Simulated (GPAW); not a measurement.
## CN in line between two Pb chains: current against bias, fitted and tested on a withheld row

System: CN in line between two Pb chains, 12 Pb, 1 C and 1 N in the cell. Cell as run: a = 9.000, b = 9.000, c = 37.196 Å, angles 90.0, 90.0, 90.0°, 14 atoms. From the study “CN in line between two Pb chains: relaxation, then transmission at several levels”.

Method: GPAW LCAO, PAW setups; relaxation of the junction within the symmetry of its start, lead ends held; GPAW LCAO, PAW setups; Landauer transmission from Green's functions with principal layers (ASE), zero bias (GPAW 26.7.0). Settings shared by all rows: DZP basis, PBE, grid spacing 0.18 Å, smearing width 0.1 eV, energies (-2, 2, 0.025) eV, broadening 0.0001 eV, 1×1×2 SCF mesh, 13 k-points along the leads, period 8.7 Å, temperature 300 K. The leads kept an estimated spacing and the cell its length, so the junction may be under some tension or compression. The geometry comes from the orbital basis, which tends to overbind, and kept the symmetry of the start, so a structure of lower symmetry may lie lower. The run had no spin polarisation, so a magnetic state, which chains and small molecules with open shells often have, wasn't tested. Spin-orbit coupling is left out, which matters for the heavy atoms here. The currents use the zero-bias T(E) throughout, which holds only while the bias is small against the distance to the nearest feature.

Current through one cell, from the zero-bias transmission. not self-consistent under bias; the bias window is split evenly.

Computed values, one withheld:

| bias (V) | current (μA) |
| --- | --- |
| 0.1 | 7.6 |
| 0.2 | 15.0 |
| 0.5 | 36.4 |
| 1 | 69.5 |
| 1.5 | ? |
| 2 | 109.8 |

Q: Choose a law, fit it, and give the withheld current (bias = 1.5 V).

**Law.** With a transmission fixed at zero bias and a window split evenly, the current is odd in the bias: the first term is the conductance and the next ones follow the change of the transmission across the window. In symbols, I = c1 V + c3 V³ + c5 V⁵, with current in μA.

**Fit.** Least squares on 5 rows gives c1 = 74.294, c3 = -4.804 and c5 = -0.011139.

| bias (V) | computed | fit | computed − fit |
| --- | --- | --- | --- |
| 0.1 | 7.6 | 7.42 | 0.18 |
| 0.2 | 15.0 | 14.82 | 0.18 |
| 0.5 | 36.4 | 36.55 | -0.15 |
| 1 | 69.5 | 69.48 | 0.02 |
| 2 | 109.8 | 109.80 | 0.00 |

In this fit the linear term is a conductance of 0.959 G₀ (G₀ = 77.48 μS).

**Prediction.** At bias = 1.5 V the law predicts 95.14 μA. The computed value is 95.5 μA, 0.36 above the prediction (0.4 % of it). The row lies between fitted rows, so this is an interpolation. The miss is 2.7 times the rms residual of the fit, 0.13.

Run time: 2.2 min on 1 thread of Intel Xeon Platinum 8559C (Emerald Rapids), shared host (GPAW, transmission, PBE, LCAO, Pb12CN, 14 atoms, k-mesh 1×1×2, basis dzp, transverse mesh 1×1).

[Hosts, paths, dates, database ids (printed as entryN), source tags and the programs' standing remarks are cut or masked in the printed files.]
